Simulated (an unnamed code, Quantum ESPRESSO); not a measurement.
# Charging In2STe, 1 layer, part 2 of 6

Wanted: the capacitance of In2STe, 1 layer by the effective screening medium.

Quantum ESPRESSO 7.5; plane-wave DFT, PBEsol, GBRV ultrasoft pseudopotentials; geometry by the unnamed code with PAW datasets.

So far: The structure; Geometry from the unnamed code.

**3. Self-consistent run: charge -0.0449 e**

ESM with bc3 puts vacuum below and a metal electrode at the cell's upper end, z = c/2, which holds the counter charge and sets the zero of potential. tot_charge counts missing electrons, so a negative value adds electrons. The energies and forces that the log prints for charged cells are not used here.

Level of this step: plane-wave DFT, PBEsol, GBRV ultrasoft pseudopotentials (Quantum ESPRESSO 7.5).

File q0.in:

```
&control
  prefix = 'q0'
  outdir = './out'
  pseudo_dir = './pseudo'
  calculation = 'scf'
  tprnfor = .true.
/
&system
  ibrav = 0
  nat = 4
  ntyp = 3
  ecutwfc = 40
  ecutrho = 200
  occupations = 'smearing'
  smearing = 'fd'
  degauss = 0.004
  assume_isolated = 'esm'
  esm_bc = 'bc3'
  tot_charge = -0.0449
/
&electrons
  conv_thr = 1e-08
  mixing_beta = 0.4
  electron_maxstep = 120
  mixing_mode = 'local-TF'
/
ATOMIC_SPECIES
  Te  127.6000  te_pbesol_v1.uspp.F.UPF
  In  114.8180  in_pbesol_v1.4.uspp.F.UPF
  S   32.0600  s_pbesol_v1.4.uspp.F.UPF
CELL_PARAMETERS angstrom
  4.16522127325227 0.00000000000000 -0.00000000000000
  -2.08261063662614 3.60718743501983 0.00000000000000
  -0.00000000000000 0.00000000000000 21.03824446340000
ATOMIC_POSITIONS crystal
  Te  0.333333333333 0.666666666667 0.015405052254
  In  -0.000000000000 -0.000000000000 0.086487447487
  In  -0.000000000000 -0.000000000000 0.220768701511
  S   0.333333333333 0.666666666667 0.269789846515
K_POINTS automatic
  18 18 1 0 0 0
```

Started as:

```
OMP_NUM_THREADS=1 mpirun -n 4 pw.x -nk 4 -in q0.in > q0.out
```

Output:

```text
Program PWSCF v.7.5 starts
[citation notice left out]

     Parallel version (MPI & OpenMP), running on       4 processor cores
     Number of MPI processes:                 4
     Threads/MPI process:                     1

     MPI processes distributed on     1 nodes
[...]
Current dimensions of program PWSCF are:
     Max number of different atomic species (ntypx) = 10
     Max number of k-points (npk) =  40000
     Max angular momentum in pseudopotentials (lmaxx) =  4
     Message from routine setup:
     using ibrav=0 with symmetry is DISCOURAGED, use correct ibrav instead

     K-points division:     npool     =       4
     Subspace diagonalization in iterative solution of the eigenvalue problem:
     a serial algorithm will be used

     G-vector sticks info
     --------------------
     sticks:   dense  smooth     PW     G-vecs:    dense   smooth      PW
     Sum         847     673    199               101873    72761   11625

     Using Slab Decomposition

     bravais-lattice index     =            0
     lattice parameter (alat)  =       7.8711  a.u.
     unit-cell volume          =    2133.1082 (a.u.)^3
     number of atoms/cell      =            4
     number of atomic types    =            3
     number of electrons       =        38.04
     number of Kohn-Sham states=           23
     kinetic-energy cutoff     =      40.0000  Ry
     charge density cutoff     =     200.0000  Ry
     scf convergence threshold =      1.0E-08
     mixing beta               =       0.4000
     number of iterations used =            8  local-TF  mixing
     Exchange-correlation= SLA  PW   PSX  PSC
                           (   1   4  10   8   0   0   0)

     Effective Screening Medium Method
     =================================
     Boundary Conditions: Vacuum-Slab-Metal
     total charge in unit cell        =  -0.0449
     grid points for fit at edges     =        4

     celldm(1)=   7.871127  celldm(2)=   0.000000  celldm(3)=   0.000000
     celldm(4)=   0.000000  celldm(5)=   0.000000  celldm(6)=   0.000000

     crystal axes: (cart. coord. in units of alat)
               a(1) = (   1.000000   0.000000  -0.000000 )
               a(2) = (  -0.500000   0.866025   0.000000 )
               a(3) = (  -0.000000   0.000000   5.050931 )

     reciprocal axes: (cart. coord. in units 2 pi/alat)
               b(1) = (  1.000000  0.577350  0.000000 )
               b(2) = ( -0.000000  1.154701 -0.000000 )
               b(3) = (  0.000000  0.000000  0.197983 )

     PseudoPot. # 1 for Te read from file:
     ./pseudo/te_pbesol_v1.uspp.F.UPF
     Pseudo is Ultrasoft + core correction, Zval =  6.0
     Generated by new atomic code, or converted to UPF format
     Using radial grid of  891 points,  5 beta functions with:
                l(1) =   0
                l(2) =   0
                l(3) =   1
                l(4) =   1
                l(5) =   2
     Q(r) pseudized with  6 coefficients,  rinner =    1.800   1.800   1.800
                                                       1.800   1.800

     PseudoPot. # 2 for In read from file:
     ./pseudo/in_pbesol_v1.4.uspp.F.UPF
     Pseudo is Ultrasoft + core correction, Zval = 13.0
     Generated by new atomic code, or converted to UPF format
     Using radial grid of  889 points,  6 beta functions with:
                l(1) =   0
                l(2) =   0
                l(3) =   1
                l(4) =   1
                l(5) =   2
                l(6) =   2
     Q(r) pseudized with  6 coefficients,  rinner =    1.400   1.400   1.400
                                                       1.400   1.400

     PseudoPot. # 3 for S  read from file:
     ./pseudo/s_pbesol_v1.4.uspp.F.UPF
     Pseudo is Ultrasoft + core correction, Zval =  6.0
     Generated by new atomic code, or converted to UPF format
     Using radial grid of  907 points,  6 beta functions with:
                l(1) =   0
                l(2) =   0
                l(3) =   1
                l(4) =   1
                l(5) =   2
                l(6) =   2
     Q(r) pseudized with  8 coefficients,  rinner =    1.300   1.300   1.300
                                                       1.300   1.300

     atomic species   valence    mass     pseudopotential
     Te                6.00   127.60000     Te( 1.00)
     In               13.00   114.81800     In( 1.00)
     S                 6.00    32.06000     S ( 1.00)

      6 Sym. Ops. (no inversion) found

   Cartesian axes

     site n.     atom                  positions (alat units)
         1        Te     tau(   1) = (  -0.0000000   0.5773503   0.0778099  )
         2        In     tau(   2) = (   0.0000000   0.0000000   0.4368421  )
         3        In     tau(   3) = (   0.0000000   0.0000000   1.1150874  )
         4        S      tau(   4) = (  -0.0000000   0.5773503   1.3626898  )

     number of k points=    37  Fermi-Dirac smearing, width (Ry)=  0.0040
                       cart. coord. in units 2pi/alat
        k(    1) = (   0.0000000   0.0000000   0.0000000), wk =   0.0061728
        k(    2) = (   0.0000000   0.0641500   0.0000000), wk =   0.0370370
        k(    3) = (   0.0000000   0.1283001   0.0000000), wk =   0.0370370
        k(    4) = (   0.0000000   0.1924501   0.0000000), wk =   0.0370370
        k(    5) = (   0.0000000   0.2566001   0.0000000), wk =   0.0370370
        k(    6) = (   0.0000000   0.3207501   0.0000000), wk =   0.0370370
        k(    7) = (   0.0000000   0.3849002   0.0000000), wk =   0.0370370
        k(    8) = (   0.0000000   0.4490502   0.0000000), wk =   0.0370370
        k(    9) = (   0.0000000   0.5132002   0.0000000), wk =   0.0370370
        k(   10) = (   0.0000000  -0.5773503   0.0000000), wk =   0.0185185
[...]
k(   37) = (   0.3333333   0.5773503   0.0000000), wk =   0.0123457

     Dense  grid:   101873 G-vectors     FFT dimensions: (  36,  36, 180)

     Smooth grid:    72761 G-vectors     FFT dimensions: (  32,  32, 162)

     Initial potential from superposition of free atoms

     starting charge      34.9998, renormalised to      38.0449

     negative rho (up, down):  3.452E-04 0.000E+00
     Starting wfcs are   26 randomized atomic wfcs

     Self-consistent Calculation

     iteration #  1     ecut=    40.00 Ry     beta= 0.40
     Davidson diagonalization with overlap
[...]
iteration #  8     ecut=    40.00 Ry     beta= 0.40
[...]
c_bands:  1 eigenvalues not converged
     c_bands:  1 eigenvalues not converged
     c_bands:  1 eigenvalues not converged
     c_bands:  1 eigenvalues not converged
     c_bands:  3 eigenvalues not converged
     c_bands:  1 eigenvalues not converged
     c_bands:  1 eigenvalues not converged
[...]
negative rho (up, down):  8.350E-03 0.000E+00

[...]
total energy              =    -316.92020366 Ry
     estimated scf accuracy    <       0.00341108 Ry

     iteration #  9     ecut=    40.00 Ry     beta= 0.40
[...]
negative rho (up, down):  8.057E-03 0.000E+00

[...]
total energy              =    -316.92133628 Ry
     estimated scf accuracy    <       0.00336524 Ry

     iteration # 10     ecut=    40.00 Ry     beta= 0.40
[...]
negative rho (up, down):  3.784E-03 0.000E+00

[...]
total energy              =    -316.92238448 Ry
     estimated scf accuracy    <       0.00355700 Ry

     iteration # 11     ecut=    40.00 Ry     beta= 0.40
[...]
negative rho (up, down):  9.118E-04 0.000E+00

[...]
total energy              =    -316.92451573 Ry
     estimated scf accuracy    <       0.00095418 Ry

     iteration # 12     ecut=    40.00 Ry     beta= 0.40
[...]
c_bands:  1 eigenvalues not converged
     c_bands:  1 eigenvalues not converged
     c_bands:  1 eigenvalues not converged
     c_bands:  1 eigenvalues not converged
     c_bands:  1 eigenvalues not converged
     c_bands:  2 eigenvalues not converged
     c_bands:  1 eigenvalues not converged
     c_bands:  2 eigenvalues not converged
[...]
negative rho (up, down):  4.833E-04 0.000E+00

[...]
total energy              =    -316.92486788 Ry
     estimated scf accuracy    <       0.00025047 Ry

     iteration # 13     ecut=    40.00 Ry     beta= 0.40
[...]
c_bands:  2 eigenvalues not converged
[...]
negative rho (up, down):  4.119E-04 0.000E+00

[...]
total energy              =    -316.92450849 Ry
     estimated scf accuracy    <       0.00062793 Ry

     iteration # 14     ecut=    40.00 Ry     beta= 0.40
[...]
c_bands:  2 eigenvalues not converged
[...]
negative rho (up, down):  6.721E-05 0.000E+00

[...]
total energy              =    -316.92470229 Ry
     estimated scf accuracy    <       0.00035029 Ry

[...]
iteration # 29     ecut=    40.00 Ry     beta= 0.40
[...]
negative rho (up, down):  1.341E-04 0.000E+00

[...]
total energy              =    -316.92516282 Ry
     estimated scf accuracy    <       0.00000056 Ry

     iteration # 30     ecut=    40.00 Ry     beta= 0.40
[...]
negative rho (up, down):  1.281E-04 0.000E+00

[...]
total energy              =    -316.92518078 Ry
     estimated scf accuracy    <       0.00000041 Ry

     iteration # 31     ecut=    40.00 Ry     beta= 0.40
[...]
negative rho (up, down):  1.343E-04 0.000E+00

[...]
total energy              =    -316.92517700 Ry
     estimated scf accuracy    <       0.00000027 Ry

     iteration # 32     ecut=    40.00 Ry     beta= 0.40
[...]
negative rho (up, down):  1.237E-04 0.000E+00

[...]
total energy              =    -316.92515839 Ry
     estimated scf accuracy    <       0.00000011 Ry

     iteration # 33     ecut=    40.00 Ry     beta= 0.40
[...]
negative rho (up, down):  1.201E-04 0.000E+00

[...]
total energy              =    -316.92515391 Ry
     estimated scf accuracy    <       0.00000003 Ry

     iteration # 34     ecut=    40.00 Ry     beta= 0.40
[...]
negative rho (up, down):  1.127E-04 0.000E+00

[...]
total energy              =    -316.92515093 Ry
     estimated scf accuracy    <       0.00000001 Ry

     iteration # 35     ecut=    40.00 Ry     beta= 0.40
[...]
negative rho (up, down):  1.121E-04 0.000E+00

[...]
total energy              =    -316.92514893 Ry
     estimated scf accuracy    <       0.00000001 Ry

     iteration # 36     ecut=    40.00 Ry     beta= 0.40
[...]
negative rho (up, down):  1.200E-04 0.000E+00

[...]
End of self-consistent calculation

          k = 0.0000 0.0000 0.0000 (  9027 PWs)   bands (ev):

   -18.0776 -17.9302 -17.9302 -17.8497 -17.8497 -17.6525 -17.6525 -17.5475
   -17.5475 -17.5161 -16.1740 -14.9177  -9.0767  -6.8652  -5.3594  -5.3594
    -4.2039  -3.6714  -3.6714  -2.8855  -1.0579   0.4733   0.4733

          k = 0.0000 0.0642 0.0000 (  9043 PWs)   bands (ev):

   -18.0781 -17.9363 -17.9290 -17.8505 -17.8492 -17.6559 -17.6511 -17.5507
   -17.5476 -17.5111 -16.1511 -14.8892  -9.0654  -6.8814  -5.5007  -5.3883
    -4.1627  -3.9242  -3.7202  -2.7397  -0.8635   0.3011   0.5165

          k = 0.0000 0.1283 0.0000 (  9047 PWs)   bands (ev):

   -18.0798 -17.9525 -17.9257 -17.8530 -17.8476 -17.6657 -17.6468 -17.5572
   -17.5479 -17.4996 -16.0846 -14.8054  -9.0368  -6.9519  -5.7892  -5.4696
    -4.4865  -4.0748  -3.8531  -2.4250  -0.5634   0.0371   0.6272

          k = 0.0000 0.1925 0.0000 (  9074 PWs)   bands (ev):

   -18.0848 -17.9729 -17.9213 -17.8568 -17.8447 -17.6804 -17.6403 -17.5638
   -17.5482 -17.4859 -15.9806 -14.6716  -9.0087  -7.1300  -6.0416  -5.5885
    -5.0607  -4.0482  -4.0389  -2.0919  -0.7543   0.1527   0.7607

          k = 0.0000 0.2566 0.0000 (  9104 PWs)   bands (ev):

   -18.0959 -17.9902 -17.9167 -17.8617 -17.8403 -17.6979 -17.6328 -17.5699
   -17.5484 -17.4718 -15.8488 -14.4965  -9.0131  -7.4226  -6.2340  -5.7265
    -5.4941  -4.2438  -4.0777  -1.8812  -1.1040   0.2413   0.8706

          k = 0.0000 0.3208 0.0000 (  9100 PWs)   bands (ev):

   -18.1133 -18.0003 -17.9127 -17.8670 -17.8343 -17.7156 -17.6248 -17.5752
   -17.5481 -17.4586 -15.7019 -14.2938  -9.0876  -7.7677  -6.4417  -5.8650
    -5.6560  -4.4407  -4.1829  -1.8818  -1.3483   0.2074   0.9299

[...]
the Fermi energy is    -2.6223 ev

!    total energy              =    -316.92514652 Ry
     estimated scf accuracy    <          1.3E-09 Ry
     smearing contrib. (-TS)   =      -0.00012671 Ry
     internal energy E=F+TS    =    -316.92501980 Ry

     The total energy is F=E-TS. E is the sum of the following terms:
     one-electron contribution =   -8077.95490301 Ry
     hartree contribution      =    4049.80445033 Ry
     xc contribution           =     -97.39199801 Ry
     ewald contribution        =    3808.61743089 Ry

     convergence has been achieved in  36 iterations

     negative rho (up, down):  1.200E-04 0.000E+00

     Forces acting on atoms (cartesian axes, Ry/au):

     atom    1 type  1   force =     0.00000000    0.00000000    0.01042225
     atom    2 type  2   force =     0.00000000    0.00000000   -0.00198056
     atom    3 type  2   force =     0.00000000    0.00000000   -0.00191455
     atom    4 type  3   force =     0.00000000    0.00000000   -0.00615941

     Total force =     0.012416     Total SCF correction =     0.000063

[...]
=------------------------------------------------------------------------------=
   JOB DONE.
=------------------------------------------------------------------------------=
[...]
```

This step gave:

* Fermi energy: -2.622 eV
* vacuum line at the lower end of the cell, over the Fermi level: 4.261 eV
* slope of the potential above: -0.5394 eV/Å
* vacuum line at the upper end of the cell, over the Fermi level: 2.623 eV

Electrostatic potential energy of an electron; zero at the Fermi level. The potential energy, planar mean by z:

z (Å), potential energy, planar mean (eV) and a bar from the least value:
```
    -10.5        4.3 ##################
    -10.0        4.3 ##################
     -9.5        4.3 ##################
     -9.0        4.3 ##################
     -8.5        4.3 ##################
     -8.0        4.3 ##################
     -7.5        4.3 ##################
     -7.0        4.3 ##################
     -6.5        4.3 ##################
     -6.0        4.3 ##################
     -5.5        4.3 ##################
     -5.0        4.3 ##################
     -4.5        4.3 ##################
     -4.0        4.3 ##################
     -3.5        4.3 ##################
     -3.0        4.3 ##################
     -2.5        4.2 ##################
     -2.0        4.2 ##################
     -1.5        4.0 #################
     -1.0        3.1 ################
     -0.5        1.9 ###############
      0.0       12.5 ############################
      0.5       14.3 ##############################
      1.0       -0.3 ############
      1.5       -8.6 ##
      2.0       -8.8 ##
      2.5       -2.9 #########
      3.0        1.6 ##############
      3.5        1.5 ##############
      4.0       -3.5 ########
      4.5       -9.2 #
      5.0      -10.0 
      5.5      -10.1 
      6.0       -5.1 ######
      6.5        1.9 ###############
      7.0        3.9 #################
      7.5        4.1 #################
      8.0        3.9 #################
      8.5        3.7 #################
      9.0        3.4 #################
      9.5        3.2 ################
     10.0        2.9 ################
```

Routines nest. By routine:

```
     routine  calls
       PWSCF      1
   electrons      1
     c_bands     36
     cegterg    360
       h_psi   2462
    vloc_psi   2462
        fftw  60320
    sum_band     36
     mix_rho     36
        newd     37
      calbec   2862
h_psi:calbec   2462
        ffts   4378
  add_vuspsi   2462
```

The run needed 36 iterations to bring the estimated error under 1e-08 Ry.

Inside the slab this potential holds the local part of the pseudopotentials, which can be repulsive at the nuclei; only its value in the vacuum has a meaning of its own.

Gauss's law asks for a slope of 180.95 q/A = -0.541 eV/Å in the gap; the run gives -0.539.

**4. Self-consistent run: charge -0.0225 e**

The charge is stepped; where the run before has converged, its density is the start.

q1.in, as its differences from the input of step 3:

```diff
@@ -1,3 +1,3 @@
 &control
-  prefix = 'q0'
+  prefix = 'q1'
   outdir = './out'
@@ -18,3 +18,3 @@
   esm_bc = 'bc3'
-  tot_charge = -0.0449
+  tot_charge = -0.0225
 /
@@ -25,2 +25,3 @@
   mixing_mode = 'local-TF'
+  startingpot = 'file'
 /
```

Started as:

```
cp -r out/q0.save out/q1.save
OMP_NUM_THREADS=1 mpirun -n 4 pw.x -nk 4 -in q1.in > q1.out
```

Output:

```text
[banner, memory and clock lines left out]
Program PWSCF v.7.5 starts
[...]
Message from routine setup:
[...]
number of electrons       =        38.02
     number of Kohn-Sham states=           23
     kinetic-energy cutoff     =      40.0000  Ry
     charge density cutoff     =     200.0000  Ry
[...]
number of k points=    37  Fermi-Dirac smearing, width (Ry)=  0.0040
[...]
Dense  grid:   101873 G-vectors     FFT dimensions: (  36,  36, 180)
[...]
The initial density is read from file :
[...]
negative rho (up, down):  1.200E-04 0.000E+00
     Starting wfcs are   26 randomized atomic wfcs
[...]
negative rho (up, down):  1.538E-04 0.000E+00
[...]
estimated scf accuracy    <       0.02070883 Ry
[...]
negative rho (up, down):  7.111E-04 0.000E+00
[...]
estimated scf accuracy    <       0.01320402 Ry
[...]
negative rho (up, down):  2.579E-04 0.000E+00
[...]
estimated scf accuracy    <       0.00126602 Ry
[...]
negative rho (up, down):  8.874E-05 0.000E+00
[...]
estimated scf accuracy    <       0.00090369 Ry
[...]
negative rho (up, down):  1.211E-07 0.000E+00
[...]
estimated scf accuracy    <       0.00035349 Ry
[...]
negative rho (up, down):  5.771E-08 0.000E+00
[...]
estimated scf accuracy    <       0.00007249 Ry
[...]
negative rho (up, down):  3.954E-07 0.000E+00
[...]
estimated scf accuracy    <       0.00006381 Ry
[...]
negative rho (up, down):  2.122E-05 0.000E+00
[...]
estimated scf accuracy    <       0.00002244 Ry
[...]
negative rho (up, down):  5.416E-06 0.000E+00
[...]
estimated scf accuracy    <       0.00001661 Ry
[...]
negative rho (up, down):  1.527E-05 0.000E+00
[...]
estimated scf accuracy    <       0.00001643 Ry
[...]
negative rho (up, down):  1.323E-05 0.000E+00
[...]
estimated scf accuracy    <       0.00000528 Ry
[...]
negative rho (up, down):  7.802E-06 0.000E+00
[...]
estimated scf accuracy    <       0.00000264 Ry
[...]
negative rho (up, down):  1.097E-05 0.000E+00
[...]
estimated scf accuracy    <       0.00000322 Ry
[...]
negative rho (up, down):  2.358E-05 0.000E+00
[...]
estimated scf accuracy    <       0.00000200 Ry
[...]
negative rho (up, down):  8.824E-05 0.000E+00
[...]
estimated scf accuracy    <       0.00000339 Ry
[...]
negative rho (up, down):  9.369E-05 0.000E+00
[...]
estimated scf accuracy    <       0.00000013 Ry
[...]
negative rho (up, down):  8.254E-05 0.000E+00
[...]
estimated scf accuracy    <       0.00000011 Ry
[...]
negative rho (up, down):  1.166E-04 0.000E+00
[...]
estimated scf accuracy    <       0.00000009 Ry
[...]
negative rho (up, down):  1.350E-04 0.000E+00
[...]
estimated scf accuracy    <       0.00000003 Ry
[...]
negative rho (up, down):  1.294E-04 0.000E+00
[...]
estimated scf accuracy    <       0.00000003 Ry
[...]
negative rho (up, down):  1.266E-04 0.000E+00
[...]
the Fermi energy is    -3.7790 ev
!    total energy              =    -316.91976696 Ry
     estimated scf accuracy    <          2.1E-09 Ry
     smearing contrib. (-TS)   =      -0.00012098 Ry
     internal energy E=F+TS    =    -316.91964598 Ry
[...]
one-electron contribution =   -8075.04924312 Ry
     hartree contribution      =    4046.89273743 Ry
     xc contribution           =     -97.38057119 Ry
     ewald contribution        =    3808.61743089 Ry
     convergence has been achieved in  21 iterations
     negative rho (up, down):  1.266E-04 0.000E+00
[...]
Total force =     0.012857     Total SCF correction =     0.000113
[...]
```

Read from the output:

| Quantity | Value |
| --- | --- |
| Fermi energy | -3.779 eV |
| vacuum line at the lower end of the cell, over the Fermi level | 4.358 eV |
| slope of the potential above | -0.2701 eV/Å |
| vacuum line at the upper end of the cell, over the Fermi level | 3.779 eV |

The electrode's potential over the Fermi level goes from 2.623 to 3.779 eV, the far face's from 4.261 to 4.358 eV.

(Continued in part 3 of 6.)

[Logs are printed without paths, hosts, clocks, repeated set-up lines and the standing remarks that a program may print on its own settings, such as how far it seeks lower states.]

[Hosts, paths, dates, database ids (printed as entryN), source tags and the programs' standing remarks are cut or masked in the printed files.]

[Maps of the electrostatic potential energy from the unnamed code leave out the sawtooth potential of an applied field or a dipole correction, so their vacuum need not be flat; planar profiles and work functions include it.]
